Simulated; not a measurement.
# Stack of 2H-WTe2 under honeycomb BAs, upper layer turned by 180° in a perpendicular field

Aim: how the stack of 2H-WTe2 under honeycomb BAs, upper layer turned by 180° screens a field along its normal, and what the field does to its bands. A positive field points along +c.

Main program and level: unnamed code; plane-wave DFT, PBE-D3(BJ), built-in PAW.

Most raw output is cut from this account.

**1. Starting point**

The cell holds 5 atoms: 2 Te, 1 W, 1 As and 1 B. Its edges and angles: a = 3.470 Å, b = 3.470 Å, c = 45.234 Å, α = 90.0°, β = 90.0°, γ = 120.0°. Regions: layer 1: 2H-WTe2, 3 atoms (2 Te and 1 W); layer 2: honeycomb BAs, 2 atoms (1 As and 1 B). Vacuum lies along c.

**2. Relaxing the slab**

The starting cell is a guess, so the in-plane lattice and the atoms are relaxed first, with the slab cut off from its images along the normal.

Input file input.yaml:

```yaml
crystal:
  lattice:
    - [3.47, 0.0, 0.0]
    - [-1.735, 3.0051081511, 0.0]
    - [0.0, 0.0, 45.2336318419]
  atoms:
    - { symbol: Te, position: [0.3333333333, 0.6666666667, 0.4211468154] }
    - { symbol: W, position: [0.0, 0.0, 0.4651807751] }
    - { symbol: Te, position: [0.3333333333, 0.6666666667, 0.5092147348] }
    - { symbol: As, position: [0.6666666667, 0.3333333333, 0.5788531846] }
    - { symbol: B, position: [0.0, 0.0, 0.5788531846] }
  periodic: [true, true, false]
kpoints:
  mp_grid: { grid: [12, 12, 1] }
hamiltonian:
  xc: pbe
  dispersion: d3bj
scf:
  occupations: { method: fermi_dirac, width: 0.05 }
  convergence: { dr2_threshold: 1.0e-09 }
relax:
  f_tol: 0.004
  max_steps: 90
  cell: {}
output:
  write_potential: true
  write_density: true
  volumetric_format: npy
```

Command:

```
dft run input.yaml --threads 2 --pin off --max-ram 4096MiB --backend cpu --events-out ev --progress --plain --runs-dir out
```

Wall time 3.1 min (2 threads of Arm Neoverse V1, shared host); peak memory 0.82 GiB.

Relaxation path:

| step | energy less that of the first step (eV) | largest force component (eV/Å) | volume (Å³) |
| --- | --- | --- | --- |
| 1 | 0.0000 | 1.9443 | 471.68 |
| 2 | -0.3038 | 0.6624 | 466.40 |
| 3 | -0.3293 | 0.2150 | 460.40 |
| 4 | -0.3383 | 0.1086 | 460.09 |
| 5 | -0.3397 | 0.0519 | 461.11 |
| 6 | -0.3401 | 0.0172 | 460.74 |
| 7 | -0.3403 | 0.0020 | 460.74 |
| 8* | -0.3395 | 0.0020 | 460.74 |

Relaxation steps marked * repeat the geometry before them on a plane-wave basis chosen anew for their cell, so energy and pressure can jump there.

The run keeps the 6 symmetry operations that it works with, so distortions that break them were not tested.

| cell as run | before | after | change |
| --- | --- | --- | --- |
| a (Å) | 3.470 | 3.430 | -1.2 % |
| b (Å) | 3.470 | 3.430 | -1.2 % |

The atoms that moved most (Å, along periodic axes as changes of fractional coordinates times the final cell, across vacuum about the mean position):

| atom | dx | dy | dz | length |
| --- | --- | --- | --- | --- |
| Te3 | 0.000 | 0.000 | -0.193 | 0.193 |
| B5 | 0.000 | 0.000 | 0.113 | 0.113 |
| Te1 | 0.000 | 0.000 | 0.076 | 0.076 |
| As4 | 0.000 | 0.000 | 0.063 | 0.063 |
| W2 | 0.000 | 0.000 | -0.059 | 0.059 |

The relaxed structure:

```xyz
5
Lattice="3.4295 0.0000 0.0000 -1.7148 2.9701 0.0000 0.0000 0.0000 45.2336" Properties=species:S:1:pos:R:3
Te    0.0000    1.9800   19.1264
W     0.0000    0.0000   20.9829
Te    0.0000    1.9800   22.8402
As    1.7148    0.9900   26.2468
B     0.0000    0.0000   26.2965
```

This step gave:

```yaml
energy_at_zero_smearing: -29357.9048 eV
```

The lattice constant a goes from 3.470 to 3.430 Å.

**3. Atoms held, field 0, start network**

A sawtooth potential applies the field, turning back in the middle of the vacuum. With the dipole correction the typed value is the field outside the slab. The induced dipole is small, so the SCF threshold is tight.

The cell differs from the one that the last finished run ended in (c 45.234 → 25.170 Å).

Input file input.yaml:

```yaml
crystal:
  lattice:
    - [3.4295207649, 0.0, 0.0]
    - [-1.7147603825, 2.9700521052, 0.0]
    - [0.0, 0.0, 25.1700823158]
  atoms:
    - { symbol: Te, position: [0.3333333333, 0.6666666667, 0.3575673646] }
    - { symbol: W, position: [0.0, 0.0, 0.4313249301] }
    - { symbol: Te, position: [0.3333333333, 0.6666666667, 0.5051153297] }
    - { symbol: As, position: [0.6666666667, 0.3333333333, 0.6404586315] }
    - { symbol: B, position: [0.0, 0.0, 0.6424326354] }
kpoints:
  mp_grid: { grid: [18, 18, 1] }
  band_path:
    path: [[0, 0, 0], [0.5, 0, 0], [0.33333333, 0.33333333, 0], [0, 0, 0]]
    npoints: 16
hamiltonian:
  xc: pbe
  dispersion: d3bj
scf:
  occupations: { method: fermi_dirac, width: 0.02585 }
  convergence: { dr2_threshold: 1.0e-10 }
efield:
  axis: 3
  dipole_correction: true
  ramp_position: 0.97
  ramp_width: 0.06
  amplitude: 0
output:
  dos: { projected: true, e_range: [-6, 5] }
  write_potential: true
  write_density: true
  volumetric_format: npy
  elf: true
```

Run time: 39 s. Hardware: 2 threads; peak memory 0.74 GiB.

Numbers from this step:

```yaml
energy_at_zero_smearing: -29357.9073 eV
dipole_along_the_normal: 0.001327 e·Å
gap_along_the_path: 0.1341 eV
smallest_direct_gap_along_the_path: 0.1341 eV
step_between_the_vacuum_levels: -0.02358 eV
ionisation_energy_upper_face: 4.463 eV
electron_affinity_upper_face: 4.328 eV
ionisation_energy_lower_face: 4.486 eV
gap_the_smaller_of_path_and_mesh: 0.1341 eV
```

Running mean over a fixed 2.7 Å (it still follows the layers) of the planar mean; the ramp of the sawtooth is left out. Table of electron's electrostatic potential energy less the Fermi level by z:

| z (Å) | electron's electrostatic potential energy less the Fermi level (eV) |
| --- | --- |
| 3.5 | 4.42 |
| 4.0 | 4.42 |
| 4.5 | 4.42 |
| 5.0 | 4.41 |
| 5.5 | 4.40 |
| 6.0 | 4.33 |
| 6.5 | 4.06 |
| 7.0 | 3.04 |
| 7.5 | 1.64 |
| 8.0 | 0.641 |
| 8.5 | -1.04 |
| 9.0 | -2.90 |
| 9.5 | -5.39 |
| 10.0 | -7.21 |
| 10.5 | -8.34 |
| 11.0 | -8.59 |
| 11.5 | -7.78 |
| 12.0 | -6.28 |
| 12.5 | -3.95 |
| 13.0 | -1.80 |
| 13.5 | -0.215 |
| 14.0 | 0.388 |
| 14.5 | -0.431 |
| 15.0 | -1.76 |
| 15.5 | -3.58 |
| 16.0 | -4.28 |
| 16.5 | -4.06 |
| 17.0 | -2.58 |
| 17.5 | -0.0135 |
| 18.0 | 2.59 |
| 18.5 | 3.93 |
| 19.0 | 4.28 |
| 19.5 | 4.37 |
| 20.0 | 4.39 |
| 20.5 | 4.39 |
| 21.0 | 4.39 |
| 21.5 | 4.39 |
| 22.0 | 4.39 |

The density of states has structure finer than the step of the table below, so its rows give means over 0.2 eV, whole bins alone (the curve runs from -6 to 2.05 eV). Peaks (eV: height): -4.02: 10.3, -3.82: 8.00, -2.36: 10.9, -2.25: 6.03, -1.48: 5.73, -0.46: 5.73, 2.02: 6.61.

Table of density of states by energy, zero at the Fermi level of the run, which the smearing sets inside the gap; means over each step:

| energy (eV) | density of states (states/eV a cell) |
| --- | --- |
| -5.8 | 1.73 |
| -5.6 | 2.74 |
| -5.4 | 2.13 |
| -5.2 | 3.38 |
| -5.0 | 3.53 |
| -4.8 | 2.04 |
| -4.6 | 1.70 |
| -4.4 | 2.70 |
| -4.2 | 3.55 |
| -4.0 | 5.92 |
| -3.8 | 4.25 |
| -3.6 | 1.80 |
| -3.4 | 2.49 |
| -3.2 | 2.88 |
| -3.0 | 3.82 |
| -2.8 | 2.88 |
| -2.6 | 3.70 |
| -2.4 | 4.86 |
| -2.2 | 3.98 |
| -2.0 | 2.16 |
| -1.8 | 2.93 |
| -1.6 | 4.98 |
| -1.4 | 4.85 |
| -1.2 | 2.14 |
| -1.0 | 2.97 |
| -0.8 | 2.25 |
| -0.6 | 3.05 |
| -0.4 | 2.75 |
| -0.2 | 0.480 |
| 0.0 | 0.0169 |
| 0.2 | 0.191 |
| 0.4 | 0.324 |
| 0.6 | 0.484 |
| 0.8 | 0.803 |
| 1.0 | 1.21 |
| 1.2 | 2.70 |
| 1.4 | 2.85 |
| 1.6 | 2.92 |
| 1.8 | 3.19 |

Projected DOS per atom over height of the atomic layer and energy from the Fermi level. Layers: Te W Te BAs from below.

Ten even steps from '0' (0.00 states/eV) to '9' (2.18 states/eV), each cell a mean:
```
2922
1711
1411
0001
0000
0000
1310
2730
2620
3741
3531
4431
3542
3322
3331
2121
5553
2123
1111
4341
2231
1121
```
Columns: height of the atomic layer (Å) from 9 to 16.1 (not evenly spaced); rows upwards: energy from the Fermi level (eV) from -5.96 to 2.05.

Electronic bands along the path, in eV, zero at the Fermi level of the run, which the smearing sets inside the gap:

| point | band 29 | band 30 | band 31 | band 32 | band 33 | band 34 | band 35 | band 36 |
| --- | --- | --- | --- | --- | --- | --- | --- | --- |
| Γ | -1.75 | -0.93 | -0.80 | -0.80 | 2.61 | 3.27 | 3.27 | 3.51 |
| halfway | -1.79 | -1.65 | -1.19 | -1.01 | 1.38 | 2.29 | 2.30 | 2.48 |
| M | -2.41 | -1.68 | -1.25 | -0.37 | 0.88 | 1.68 | 1.96 | 2.02 |
| halfway | -2.65 | -2.28 | -1.41 | -0.43 | 0.66 | 1.77 | 2.36 | 2.50 |
| K | -3.37 | -2.29 | -0.89 | -0.07 | 0.07 | 1.34 | 1.77 | 2.84 |
| halfway | -2.70 | -1.85 | -1.23 | -0.67 | 1.11 | 1.98 | 2.14 | 3.24 |
| Γ | -1.75 | -0.93 | -0.80 | -0.80 | 2.61 | 3.27 | 3.27 | 3.51 |

Electrostatic potential energy in the ca plane at fractional y = 1.000, with atoms of W and B within 0.2 Å of it. With pseudopotentials it is smooth inside the atoms' cores, unlike the true potential.

Ten even steps from '0' (-49 eV) to '9' (7 eV), each cell a mean:
```
99998610004899999999830168999999999999999999
99998741137899999999975689999999999999999999
98888887778888899999988899999999999999999999
98667899999876789999987889999999999999999999
97667899999866789999987789999999999999999999
98778888888877899999988899999999999999999999
99888864468888999999987889999999999999999999
99998720015899999999862379999999999999999999
99998600004899999999720058999999999999999999
```
Columns run along c (16.0 Å, from fractional 0.32 to 0.96 of the cell; values clipped at the 3rd and 97th percentile), rows up along a (3.4 Å). Atoms in or near the plane, at fractional coordinates: W at (0.43, 0.00), B at (0.64, 0.00).

Valence density in the ca plane at fractional y = 1.000, with atoms of W and B within 0.2 Å of it. It is the smooth field of the valence electrons, not physical close to the nuclei.

Ten steps, logarithmic in the rise over the least value, from '0' (0.0 e/Å³) to '9' (5.0 e/Å³), each cell a mean:
```
00001123347999853321101234555421000000000000
00001233445888644332111134555321000000000000
00012344444555444443211134554321000000000000
00012445544333344544321124444311000000000000
00013455543333345554321224444311000000000000
00012344444444444443211134444321000000000000
00011234445676544433211134554321000000000000
00001223346999743322111234555321000000000000
00001122358999853321101234545421000000000000
```
Columns run along c (16.0 Å, from fractional 0.25 to 0.89 of the cell), rows up along a (3.4 Å). Atoms in or near the plane, at fractional coordinates: W at (0.43, 0.00), B at (0.64, 0.00).

ELF in the ca plane at fractional y = 1.000, with atoms of W and B within 0.2 Å of it. It is the smooth field of the valence electrons, not physical close to the nuclei.

Ten even steps from '0' (0.00) to '9' (0.79), each cell a mean:
```
00000000000000000012333765853331000146422675
00000000000000001235553478634654310147999875
00000000000000125676675333247766641137899864
00000000000001258876666543466667861136666664
00000000000001368976566544566567862135666654
00000000000000246876676432357667751136788764
00000000000000013456664355336666520147999974
00000000000000000123443688843442100147766775
00000000000000000001323842752321000146300465
```
Columns run along c (16.0 Å, from fractional 0.08 to 0.71 of the cell), rows up along a (3.4 Å). Atoms in or near the plane, at fractional coordinates: W at (0.43, 0.00), B at (0.64, 0.00).

The gap is 0.13 eV, with the valence edge 4.46 eV and the conduction edge 4.33 eV under the upper vacuum level. Spin-orbit coupling, left out in this run, matters for the bands of elements this heavy.

**4. Atoms held, field 0.1 V/Å**

input.yaml, as its differences from that of step 3:

```diff
@@ -25,7 +25,6 @@
   dipole_correction: true
-  ramp_position: 0.97
-  ramp_width: 0.06
-  amplitude: 0
+  ramp_position: 0.9539
+  ramp_width: 0.0826
+  amplitude: 0.1
 output:
-  dos: { projected: true, e_range: [-6, 5] }
   write_potential: true
@@ -33,2 +32 @@
   volumetric_format: npy
-  elf: true
```

Wall time 41 s (2 threads); peak memory 0.72 GiB.

The dipole is 0.0544 e·Å, 0.0531 e·Å from its value without field, and the gap 0.180 eV.

**5. Atoms held, field -0.1 V/Å**

input.yaml, as its differences from that of step 4:

```diff
@@ -27,3 +27,3 @@
   ramp_width: 0.0826
-  amplitude: 0.1
+  amplitude: -0.1
 output:
```

The job ended after 41 s (2 threads; peak memory 0.72 GiB; 81 s of CPU time).

The dipole is -0.0520 e·Å, -0.0533 e·Å from its value without field, and the gap 0.093 eV.

**6. Response, atoms held**

This step: plane-wave DFT, PBE-D3(BJ), built-in PAW; response to a field along the normal, atoms held.

The dipoles give the slope, and the difference of two potentials shows where the field is screened.

Numbers from this step:

* equivalent conductor thickness p/(ε₀AE): 9.451 Å
* distance between the outer atoms: 7.170 Å

The dipole of the cell by applied field:

| applied field (V/Å) | dipole of the cell (e·Å) |
| --- | --- |
| -0.1000 | -0.0520 |
| 0.0000 | 0.00133 |
| 0.1000 | 0.0544 |

Local field over the applied field, running mean. From the potentials at -0.1 and 0.1 V/Å; running mean over 2.8 Å. The local field over applied field by z:

| z (Å) | local field over applied field |
| --- | --- |
| 5 | 0.988 |
| 6 | 0.923 |
| 7 | 0.695 |
| 8 | 0.376 |
| 9 | 0.115 |
| 10 | 0.0367 |
| 11 | 0.0239 |
| 12 | 0.0269 |
| 13 | 0.0783 |
| 14 | 0.136 |
| 15 | 0.137 |
| 16 | 0.127 |
| 17 | 0.334 |
| 18 | 0.654 |
| 19 | 0.914 |
| 20 | 0.988 |
| 21 | 0.999 |

Electrons, planar mean, per unit field. Table of induced electron density by z:

| z (Å) | induced electron density (e/Å³ per V/Å) |
| --- | --- |
| 4.5 | 1.6e-5 |
| 5.0 | 4.6e-5 |
| 5.5 | 1.3e-4 |
| 6.0 | 3.3e-4 |
| 6.5 | 8.1e-4 |
| 7.0 | 0.00181 |
| 7.5 | 0.00316 |
| 8.0 | 0.00294 |
| 8.5 | 8.9e-4 |
| 9.0 | 7.3e-4 |
| 9.5 | 2.4e-4 |
| 10.0 | -6.5e-4 |
| 10.5 | -1.1e-4 |
| 11.0 | 5.4e-4 |
| 11.5 | 1.8e-4 |
| 12.0 | -7.1e-5 |
| 12.5 | -2.0e-4 |
| 13.0 | -5.0e-4 |
| 13.5 | -9.1e-4 |
| 14.0 | -9.8e-4 |
| 14.5 | 3.2e-4 |
| 15.0 | 0.00136 |
| 15.5 | 2.8e-4 |
| 16.0 | 1.4e-4 |
| 16.5 | -1.2e-4 |
| 17.0 | -0.00307 |
| 17.5 | -0.00363 |
| 18.0 | -0.00215 |
| 18.5 | -9.5e-4 |
| 19.0 | -3.7e-4 |
| 19.5 | -1.3e-4 |
| 20.0 | -4.3e-5 |
| 20.5 | -1.4e-5 |
| 21.0 | -4.2e-6 |

The smaller of the gaps on the path and on the k-mesh, counted as 0 under 0.03 eV. Table of gap by applied field:

| applied field (V/Å) | gap (eV) |
| --- | --- |
| -0.1000 | 0.0927 |
| 0.0000 | 0.134 |
| 0.1000 | 0.180 |

By hand: between -0.1 and 0.1 V/Å the dipole changes by 0.1064 e·Å, a slope of 0.5320 e·Å²/V. A perfect conductor of thickness t has p = ε₀AEt, so t = 180.95 × 0.5320 / 10.186 = 9.45 Å (e/ε₀ = 180.95 V·Å, A in Å²).

The induced dipole is that of a conductor 9.45 Å thick.

**7. What came out**

| Item | Value |
| --- | --- |
| gap without field | 0.134 eV |
| ionisation energy, upper face | 4.46 eV |
| electron affinity, upper face | 4.33 eV |
| step between the vacuum levels | -0.0236 eV |
| equivalent conductor thickness, atoms held | 9.45 Å |

What this shows: The induced dipole equals that of a perfect conductor 9.45 Å thick, while the outer atoms lie 7.17 Å apart; an out-of-plane ε follows only once a thickness t is chosen, by 1 − 1/ε = 9.45 Å / t. The two faces differ: the vacuum level above lies 0.02 eV lower than the one below. The gap goes from 0.13 eV to 0.09 eV at -0.1 V/Å. Semilocal functionals give gaps that are too small, and excitons are not included. Spin-orbit coupling is left out, which matters for the bands of elements this heavy.

[Logs are printed without paths, hosts, clocks, repeated set-up lines and the standing remarks that a program may print on its own settings, such as how far it seeks lower states.]

[Hosts, paths, dates, database ids (printed as entryN), source tags and the programs' standing remarks are cut or masked in the printed files.]

[Maps of the electrostatic potential energy from the program leave out the sawtooth potential of an applied field or a dipole correction, so their vacuum need not be flat; planar profiles and work functions include it.]

[The density of states shown here was stored with 400 of the rows of the run's finer table, so its peaks can read low, often by over a quarter, or be missed, and its means over a window can be off by a tenth or more.]
